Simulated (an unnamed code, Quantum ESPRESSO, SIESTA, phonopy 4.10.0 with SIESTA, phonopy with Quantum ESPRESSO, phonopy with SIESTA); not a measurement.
# LiSbSe3 (Pm-3m): modes at Γ in several programs, part 2 of 2

Aim: the zone-centre modes of LiSbSe3 (Pm-3m) from the forces on displaced atoms, in more than one program.

Quantum ESPRESSO 7.5; DFT PBE, scalar-relativistic, plane waves, JTH PAW pseudopotentials (first level; the others are named where they enter).

So far, highest optical zone-centre mode (no LO-TO term) (cm⁻¹): step 5 (from forces to phonons, Quantum ESPRESSO PBE (own cell)) 121.

The structure was built from a prototype and need not be the compound's stable phase.

### 7. From forces to phonons, SIESTA PBE DZP

Level of this step: DFT PBE, numerical atomic orbitals (DZP), PseudoDojo norm-conserving pseudopotentials converted to PSML (phonopy 4.10.0 with SIESTA).

phonons.py reads:

```python
import numpy as np
import phonopy

ph = phonopy.load('phonopy_disp.yaml', produce_fc=False, is_nac=False)
f = np.load('forces.npy')
ph.forces = f - f.mean(axis=1, keepdims=True)
ph.produce_force_constants()
ph.symmetrize_force_constants()
ph.run_qpoints([[0, 0, 0]])
print('THz', np.round(ph.qpoints.frequencies[0], 3))
ph.set_irreps([0, 0, 0], degeneracy_tolerance=0.05)
ph.show_irreps()
```

The run is started by

```console
> python phonons.py
```

Log:

```text
THz [-5.287 -5.287 -5.287 -2.334 -2.334 -2.334 -2.097 -2.097 -2.097 -0.
  0.     0.     6.031  6.031  6.031]

-------------------------------
  Irreducible representations
-------------------------------
q-point: [0. 0. 0.]
Point group: m-3m
Point group at q-point: m-3m

Original rotation matrices:

     1         2         3         4         5         6
 --------  --------  --------  --------  --------  --------
  1  0  0  -1  0  0   0 -1  0   0  1  0  -1  0  0   1  0  0
  0  1  0   0 -1  0   1  0  0  -1  0  0   0 -1  0   0  1  0
  0  0  1   0  0 -1   0  0  1   0  0 -1   0  0  1   0  0 -1

     7         8         9        10        11        12
 --------  --------  --------  --------  --------  --------
  0  1  0   0 -1  0   1  0  0  -1  0  0   0 -1  0   0  1  0
 -1  0  0   1  0  0   0 -1  0   0  1  0  -1  0  0   1  0  0
  0  0  1   0  0 -1   0  0 -1   0  0  1   0  0 -1   0  0  1

    13        14        15        16        17        18
 --------  --------  --------  --------  --------  --------
 -1  0  0   1  0  0   0  1  0   0 -1  0   0  0  1   0  0 -1
  0  1  0   0 -1  0   1  0  0  -1  0  0   1  0  0  -1  0  0
  0  0 -1   0  0  1   0  0 -1   0  0  1   0  1  0   0 -1  0

    19        20        21        22        23        24
 --------  --------  --------  --------  --------  --------
  0  0  1   0  0 -1   0  0  1   0  0 -1   0  0  1   0  0 -1
  0 -1  0   0  1  0  -1  0  0   1  0  0   0  1  0   0 -1  0
  1  0  0  -1  0  0   0 -1  0   0  1  0  -1  0  0   1  0  0

    25        26        27        28        29        30
 --------  --------  --------  --------  --------  --------
  0  0 -1   0  0  1   0  0 -1   0  0  1   0  0 -1   0  0  1
  1  0  0  -1  0  0   0 -1  0   0  1  0  -1  0  0   1  0  0
  0 -1  0   0  1  0  -1  0  0   1  0  0   0  1  0   0 -1  0

    31        32        33        34        35        36
 --------  --------  --------  --------  --------  --------
  0  0 -1   0  0  1   0  1  0   0 -1  0   1  0  0  -1  0  0
[...]
37        38        39        40        41        42
 --------  --------  --------  --------  --------  --------
[...]
43        44        45        46        47        48
 --------  --------  --------  --------  --------  --------
[...]
Transformation matrix:

 1.000  0.000  0.000
 0.000  1.000  0.000
 0.000  0.000  1.000

Rotation matrices after transformation matrix:

     E         i        C4        S4       C4^2       sgh
 --------  --------  --------  --------  --------  --------
[...]
C4        S4       C4^2       sgh       C2        sgd
 --------  --------  --------  --------  --------  --------
[...]
C4^2       sgh       C2        sgd       C3        S6
 --------  --------  --------  --------  --------  --------
[...]
C2        sgd       C3        S6        C4        S4
 --------  --------  --------  --------  --------  --------
[...]
C3        S6        C2        sgd       C3        S6
 --------  --------  --------  --------  --------  --------
[...]
C4        S4        C3        S6        C4        S4
 --------  --------  --------  --------  --------  --------
[...]
0  1  0   0 -1  0   0  0  1   0  0 -1   0  0  1   0  0 -1
  1  0  0  -1  0  0   1  0  0  -1  0  0   0 -1  0   0  1  0

    C3        S6        C2        sgd       C3        S6
 --------  --------  --------  --------  --------  --------
  0 -1  0   0  1  0  -1  0  0   1  0  0   0 -1  0   0  1  0
  0  0  1   0  0 -1   0  0  1   0  0 -1   0  0 -1   0  0  1
 -1  0  0   1  0  0   0  1  0   0 -1  0   1  0  0  -1  0  0

    C2        sgd       C3        S6        C4        S4
 --------  --------  --------  --------  --------  --------
 -1  0  0   1  0  0   0  1  0   0 -1  0   1  0  0  -1  0  0
  0  0 -1   0  0  1   0  0 -1   0  0  1   0  0 -1   0  0  1
  0 -1  0   0  1  0  -1  0  0   1  0  0   0  1  0   0 -1  0

Character table:

  1 (  -5.287): T1u
    ( 3,   0.0) ( 3, 180.0) ( 1,   0.0) ( 1, 180.0) ( 1, 180.0) ( 1,   0.0)
    ( 1,   0.0) ( 1, 180.0) ( 1, 180.0) ( 1,   0.0) ( 1, 180.0) ( 1,   0.0)
    ( 1, 180.0) ( 1,   0.0) ( 1, 180.0) ( 1,   0.0) ( 0,   0.0) ( 0,   0.0)
    ( 1, 180.0) ( 1,   0.0) ( 0,   0.0) ( 0,   0.0) ( 1,   0.0) ( 1, 180.0)
    ( 0,   0.0) ( 0,   0.0) ( 1, 180.0) ( 1,   0.0) ( 0,   0.0) ( 0,   0.0)
    ( 1,   0.0) ( 1, 180.0) ( 0,   0.0) ( 0,   0.0) ( 1,   0.0) ( 1, 180.0)
    ( 0,   0.0) ( 0,   0.0) ( 1, 180.0) ( 1,   0.0) ( 0,   0.0) ( 0,   0.0)
    ( 1, 180.0) ( 1,   0.0) ( 0,   0.0) ( 0,   0.0) ( 1,   0.0) ( 1, 180.0)

  4 (  -2.334): T2u
    ( 3,   0.0) ( 3, 180.0) ( 1, 180.0) ( 1,   0.0) ( 1, 180.0) ( 1,   0.0)
    ( 1, 180.0) ( 1,   0.0) ( 1, 180.0) ( 1,   0.0) ( 1,   0.0) ( 1, 180.0)
    ( 1, 180.0) ( 1,   0.0) ( 1,   0.0) ( 1, 180.0) ( 0,   0.0) ( 0,   0.0)
    ( 1,   0.0) ( 1, 180.0) ( 0,   0.0) ( 0,   0.0) ( 1, 180.0) ( 1,   0.0)
    ( 0,   0.0) ( 0,   0.0) ( 1,   0.0) ( 1, 180.0) ( 0,   0.0) ( 0,   0.0)
    ( 1, 180.0) ( 1,   0.0) ( 0,   0.0) ( 0,   0.0) ( 1, 180.0) ( 1,   0.0)
    ( 0,   0.0) ( 0,   0.0) ( 1,   0.0) ( 1, 180.0) ( 0,   0.0) ( 0,   0.0)
    ( 1,   0.0) ( 1, 180.0) ( 0,   0.0) ( 0,   0.0) ( 1, 180.0) ( 1,   0.0)

  7 (  -2.097): T1u
[...]
10 (  -0.000): T1u
[...]
13 (   6.031): T1u
    ( 3,   0.0) ( 3, 180.0) ( 1,   0.0) ( 1, 180.0) ( 1, 180.0) ( 1,   0.0)
    ( 1,   0.0) ( 1, 180.0) ( 1, 180.0) ( 1,   0.0) ( 1, 180.0) ( 1,   0.0)
    ( 1, 180.0) ( 1,   0.0) ( 1, 180.0) ( 1,   0.0) ( 0,   0.0) ( 0,   0.0)
    ( 1, 180.0) ( 1,   0.0) ( 0,   0.0) ( 0,   0.0) ( 1,   0.0) ( 1, 180.0)
    ( 0,   0.0) ( 0,   0.0) ( 1, 180.0) ( 1,   0.0) ( 0,   0.0) ( 0,   0.0)
    ( 1,   0.0) ( 1, 180.0) ( 0,   0.0) ( 0,   0.0) ( 1,   0.0) ( 1, 180.0)
    ( 0,   0.0) ( 0,   0.0) ( 1, 180.0) ( 1,   0.0) ( 0,   0.0) ( 0,   0.0)
    ( 1, 180.0) ( 1,   0.0) ( 0,   0.0) ( 0,   0.0) ( 1,   0.0) ( 1, 180.0)
```

Numbers from this step:

```yaml
highest_optical_zone_centre_mode_no_lo_to_term: 201.2 cm⁻¹
lowest_optical_zone_centre_mode: -176.3 cm⁻¹
```

No LO-TO term; unit eigenvectors of the mass-weighted matrix. The modes at Γ (shares of kinetic energy by element, %) (negative means imaginary):

```
mode  frequency (cm⁻¹)  symmetry  Li %  Sb %  Se %
   1            -176.3       T1u    88     1    11
   2            -176.3       T1u    88     1    11
   3            -176.3       T1u    88     1    11
   4             -77.9       T2u     0     0   100
   5             -77.9       T2u     0     0   100
   6             -77.9       T2u     0     0   100
   7             -69.9       T1u    10    37    53
   8             -69.9       T1u    10    37    53
   9             -69.9       T1u    10    37    53
  10               0.0       T1u     2    33    65
  11               0.0       T1u     2    33    65
  12               0.0       T1u     2    33    65
  13             201.2       T1u     0    29    71
  14             201.2       T1u     0    29    71
  15             201.2       T1u     0    29    71
```

Displacements in mode 3 (-176.3 cm⁻¹), the largest set to 1:
```
Li1  0.00  1.00  0.56
Sb2  0.00  0.03  0.02
Se3  0.00 -0.07  0.01
Se4  0.00  0.02 -0.04
Se5  0.00 -0.07 -0.04
```

Displacements in mode 4 (-77.9 cm⁻¹), the largest set to 1:
```
Li1  0.00  0.00  0.00
Sb2  0.00  0.00  0.00
Se3  0.12 -1.00  0.00
Se4 -0.12  0.00  0.25
Se5  0.00  1.00 -0.25
```

The highest optical mode goes from 121 cm⁻¹ in the first level to 201 cm⁻¹ in the same cell.

### 8. Side by side: Quantum ESPRESSO PBE JTH PAW 50 (own cell) and SIESTA PBE DZP

Both runs label their modes, so like is set beside like.

The SIESTA run has an energy shift of 0.02 Ry.

Worked out from the results:

```yaml
root_mean_square_difference: 40.87 cm⁻¹
largest_difference: 79.93 cm⁻¹
```

Optical modes, paired by symmetry label. Frequencies side by side, by row:

```
q (reciprocal lattice)  mode  Quantum ESPRESSO PBE JTH PAW 50 (own cell) (cm⁻¹)  SIESTA PBE DZP (cm⁻¹)
                 0 0 0     1                                               -171                 -176.3
                 0 0 0     2                                               -171                 -176.3
                 0 0 0     3                                               -171                 -176.3
                 0 0 0     4                                             -65.63                 -69.94
                 0 0 0     5                                             -65.63                 -69.94
                 0 0 0     6                                             -65.63                 -69.94
                 0 0 0     7                                             -62.21                 -77.86
                 0 0 0     8                                             -62.21                 -77.86
                 0 0 0     9                                             -62.21                 -77.86
                 0 0 0    13                                              121.2                  201.2
                 0 0 0    14                                              121.2                  201.2
                 0 0 0    15                                              121.2                  201.2
```

The largest difference on the solved modes is 79.9 cm⁻¹, 47 % of the first level's largest frequency in size, on a mode that goes from 121 to 201 cm⁻¹.

### 9. Displaced cells, SIESTA PBE TZP

Strictly confined atomic orbitals (TZP) keep the basis small; forces then carry an error of the basis and a ripple from the real-space grid.

This step: DFT PBE, numerical atomic orbitals (TZP), PseudoDojo norm-conserving pseudopotentials converted to PSML (SIESTA 5.4.2).

forces.py reads:

```python
import os
import numpy as np
from ase.io import read, write
from ase.units import Rydberg
from ase.calculators.siesta import Siesta
from ase.calculators.siesta.parameters import Species
from glob import glob

def calculator(label):
    return Siesta(label='siesta', directory=label, command='mpirun -n 4 siesta < PREFIX.fdf > PREFIX.out', xc='PBE', basis_set='TZP',
                  energy_shift=0.01 * Rydberg, mesh_cutoff=800 * Rydberg, spin='non-polarized', pseudo_path=os.path.abspath('pseudo'), symlink_pseudos=True,
                  species=[Species(symbol=e, basis_set='TZP', pseudopotential=e + '.psml') for e in ['Li', 'Sb', 'Se']],
                  fdf_arguments={'kgrid.MonkhorstPack': ['8 0 0 0.0', '0 8 0 0.0', '0 0 8 0.0'], 'SCF.DM.Tolerance': 1e-6, 'MaxSCFIterations': 200, 'SCF.MustConverge': True,
                                 'ElectronicTemperature': '0.1 eV', 'SCF.Mixer.Weight': 0.2, 'SCF.Mixer.History': 8, 'Diag.ParallelOverK': True, 'PAO.Polarization.NonPerturbative': True,
                                 'Grid.CellSampling': ['0.5 0.5 0.0', '0.5 0.0 0.5', '0.0 0.5 0.5']})

forces = []
for name in sorted(glob('POSCAR-*')):
    atoms = read(name, format='vasp')
    atoms.calc = calculator(name.replace('POSCAR', 'disp'))
    forces.append(atoms.get_forces())
    print(name, 'energy', round(atoms.get_potential_energy(), 6), 'eV  largest force', round(float(abs(forces[-1]).max()), 5), 'eV/A', flush=True)
np.save('forces.npy', np.array(forces))
```

POSCAR reads:

```
Li Sb Se
 1.0000000000000000
     5.3693096999999996    0.0000000000000000    0.0000000000000000
     0.0000000000000000    5.3693096999999996    0.0000000000000000
     0.0000000000000000    0.0000000000000000    5.3693096999999996
 Li  Sb  Se 
   1   1   3
Direct
  0.0000000000000000  0.0000000000000000  0.0000000000000000
  0.5000000000000000  0.5000000000000000  0.5000000000000000
  0.5000000000000000  0.5000000000000000  0.0000000000000000
  0.5000000000000000  0.0000000000000000  0.5000000000000000
  0.0000000000000000  0.5000000000000000  0.5000000000000000
```

displace.py reads:

```python
import phonopy
from phonopy.interface.calculator import read_crystal_structure, write_supercells_with_displacements

cell, info = read_crystal_structure('POSCAR', interface_mode='vasp')
ph = phonopy.Phonopy(cell, supercell_matrix=[1, 1, 1], primitive_matrix='P')
ph.generate_displacements(distance=0.03)
write_supercells_with_displacements('vasp', ph.supercell, ph.supercells_with_displacements)
ph.save('phonopy_disp.yaml')
print(len(ph.supercells_with_displacements), 'displaced supercells of', len(ph.supercell), 'atoms')
```

The run is started by

```console
> python displace.py
> python forces.py
```

Log:

```text
POSCAR-001 energy -12562.047271 eV  largest force 0.01693 eV/A
POSCAR-002 energy -12562.04571 eV  largest force 0.15852 eV/A
POSCAR-003 energy -12562.045889 eV  largest force 0.13502 eV/A
```

Numbers from this step:

```yaml
net_force_left_over_by_displaced_cell: 1.00e-5, 3.00e-5, 3.00e-4 eV/Å
```

The largest force components lie between 0.017 and 0.16 eV/Å.

### 10. Force constants by phonopy, SIESTA PBE TZP

phonons.py is that of step 7.

The run is started by

```console
> python phonons.py
```

Log:

```text
THz [-4.713 -4.713 -4.713 -2.108 -2.108 -2.108 -2.052 -2.052 -2.052 -0.
  0.     0.     5.307  5.307  5.307]

-------------------------------
  Irreducible representations
-------------------------------
q-point: [0. 0. 0.]
Point group: m-3m
Point group at q-point: m-3m

Original rotation matrices:

     1         2         3         4         5         6
 --------  --------  --------  --------  --------  --------
  1  0  0  -1  0  0   0 -1  0   0  1  0  -1  0  0   1  0  0
  0  1  0   0 -1  0   1  0  0  -1  0  0   0 -1  0   0  1  0
  0  0  1   0  0 -1   0  0  1   0  0 -1   0  0  1   0  0 -1

     7         8         9        10        11        12
 --------  --------  --------  --------  --------  --------
[...]
13        14        15        16        17        18
 --------  --------  --------  --------  --------  --------
[...]
37        38        39        40        41        42
[...]
43        44        45        46        47        48
[...]
Transformation matrix:

 1.000  0.000  0.000
 0.000  1.000  0.000
[...]
C2        sgd       C3        S6        C4        S4
[...]
C3        S6        C2        sgd       C3        S6
[...]
C4        S4        C3        S6        C4        S4
[...]
C3        S6        C2        sgd       C3        S6
 --------  --------  --------  --------  --------  --------
[...]
C2        sgd       C3        S6        C4        S4
 --------  --------  --------  --------  --------  --------
[...]
0  0 -1   0  0  1   0  0 -1   0  0  1   0  0 -1   0  0  1
  0 -1  0   0  1  0  -1  0  0   1  0  0   0  1  0   0 -1  0

Character table:

  1 (  -4.713): T1u
    ( 3,   0.0) ( 3, 180.0) ( 1,   0.0) ( 1, 180.0) ( 1, 180.0) ( 1,   0.0)
    ( 1,   0.0) ( 1, 180.0) ( 1, 180.0) ( 1,   0.0) ( 1, 180.0) ( 1,   0.0)
    ( 1, 180.0) ( 1,   0.0) ( 1, 180.0) ( 1,   0.0) ( 0,   0.0) ( 0,   0.0)
[...]
4 (  -2.108): T2u
[...]
7 (  -2.052): T1u
[...]
10 (  -0.000): T1u
[...]
13 (   5.307): T1u
[...]
( 0,   0.0) ( 0,   0.0) ( 1, 180.0) ( 1,   0.0) ( 0,   0.0) ( 0,   0.0)
    ( 1, 180.0) ( 1,   0.0) ( 0,   0.0) ( 0,   0.0) ( 1,   0.0) ( 1, 180.0)
```

Worked out from the results:

```yaml
highest_optical_zone_centre_mode_no_lo_to_term: 177.0 cm⁻¹
lowest_optical_zone_centre_mode: -157.2 cm⁻¹
```

No LO-TO term; unit eigenvectors of the mass-weighted matrix. The modes at Γ (shares of kinetic energy by element, %) (negative means imaginary):

```
mode  frequency (cm⁻¹)  symmetry  Li %  Sb %  Se %
   1            -157.2       T1u    87     1    11
   2            -157.2       T1u    87     1    11
   3            -157.2       T1u    87     1    11
   4             -70.3       T2u     0     0   100
   5             -70.3       T2u     0     0   100
   6             -70.3       T2u     0     0   100
   7             -68.4       T1u    11    38    51
   8             -68.4       T1u    11    38    51
   9             -68.4       T1u    11    38    51
  10               0.0       T1u     2    33    65
  11               0.0       T1u     2    33    65
  12               0.0       T1u     2    33    65
  13             177.0       T1u     0    27    73
  14             177.0       T1u     0    27    73
  15             177.0       T1u     0    27    73
```

The highest optical mode goes from 121 cm⁻¹ in the first level to 177 cm⁻¹ in the same cell.

### 11. The two compared: Quantum ESPRESSO PBE JTH PAW 50 (own cell) and SIESTA PBE TZP

The SIESTA run has an energy shift of 0.01 Ry.

Numbers from this step:

- root-mean-square difference: 29.04 cm⁻¹
- largest difference: 55.76 cm⁻¹

Optical modes, paired by symmetry label. Frequencies side by side, by row:

```
q (reciprocal lattice)  mode  Quantum ESPRESSO PBE JTH PAW 50 (own cell) (cm⁻¹)  SIESTA PBE TZP (cm⁻¹)
                 0 0 0     1                                               -171                 -157.2
                 0 0 0     2                                               -171                 -157.2
                 0 0 0     3                                               -171                 -157.2
                 0 0 0     4                                             -65.63                 -68.44
                 0 0 0     5                                             -65.63                 -68.44
                 0 0 0     6                                             -65.63                 -68.44
                 0 0 0     7                                             -62.21                 -70.32
                 0 0 0     8                                             -62.21                 -70.32
                 0 0 0     9                                             -62.21                 -70.32
                 0 0 0    13                                              121.2                    177
                 0 0 0    14                                              121.2                    177
                 0 0 0    15                                              121.2                    177
```

The largest difference on the solved modes is 55.8 cm⁻¹, 33 % of the first level's largest frequency in size, on a mode that goes from 121 to 177 cm⁻¹.

### 12. The ladder

Results are set side by side.

Optical modes at the zone centre, no LO-TO term. Levels:

```
                                     level  volume (Å³/atom)  highest (cm⁻¹)  median (cm⁻¹)  lowest optical (cm⁻¹)  imaginary modes
Quantum ESPRESSO PBE JTH PAW 50 (own cell)             30.96           121.2          -63.9                   -171                9
                            SIESTA PBE DZP             30.96           201.2          -73.9                 -176.3                9
                            SIESTA PBE TZP             30.96             177          -69.4                 -157.2                9
```

The highest mode spans 121.2 to 201.2 cm⁻¹ over the rows.

### 13. Summary of results

```yaml
space_group_after_relaxation: Pm-3m
highest_and_lowest_optical_mode_quantum_espresso_pbe_jth_paw_50_own_cell: 121 and -171 cm⁻¹
highest_and_lowest_optical_mode_siesta_pbe_dzp: 201 and -176 cm⁻¹
highest_and_lowest_optical_mode_siesta_pbe_tzp: 177 and -157 cm⁻¹
highest_optical_zone_centre_mode_no_lo_to_term_first_level: 121.2 cm⁻¹
```

**Reading.** With Quantum ESPRESSO PBE the optical modes of LiSbSe3 at the zone centre run from 171i to 121 cm⁻¹, so the structure is a saddle point at this level. In the first level's cell, SIESTA PBE TZP misses Quantum ESPRESSO PBE JTH PAW 50 by 17 %, and SIESTA PBE DZP, the farthest, misses it by 24 % of its largest frequency in size (root mean square). SIESTA PBE DZP and SIESTA PBE TZP stand 9.3 % apart by the same measure, nearer to each other than either is to the first. Imaginary modes count as negative numbers here; near zero a small change of the force constants moves a frequency far, so these shares overstate differences in soft modes and another measure could rank the levels otherwise. Every level has imaginary modes at the zone centre, so this structure is a saddle point. These are harmonic frequencies at zero temperature: anharmonic shifts and linewidths and thermal expansion are left out. Spin-orbit coupling is left out, which can matter for the heavy elements here. The functional closes or nearly closes the gap here, so the crystal was run with smearing as for a metal, whatever it is in nature. The structure is a hypothetical one, built on a prototype. The electrons are smeared by 0.1 eV in the forces, which acts like an electron temperature; in a metal or semimetal, modes can move by several per cent with it and with the k mesh.

[Host names and launcher messages were left out of these logs when they were recorded.]

[Logs are printed without paths, hosts, clocks, repeated set-up lines and the standing remarks that a program may print on its own settings, such as how far it seeks lower states.]

[Hosts, paths, dates, database ids (printed as entryN), source tags and the programs' standing remarks are cut or masked in the printed files.]
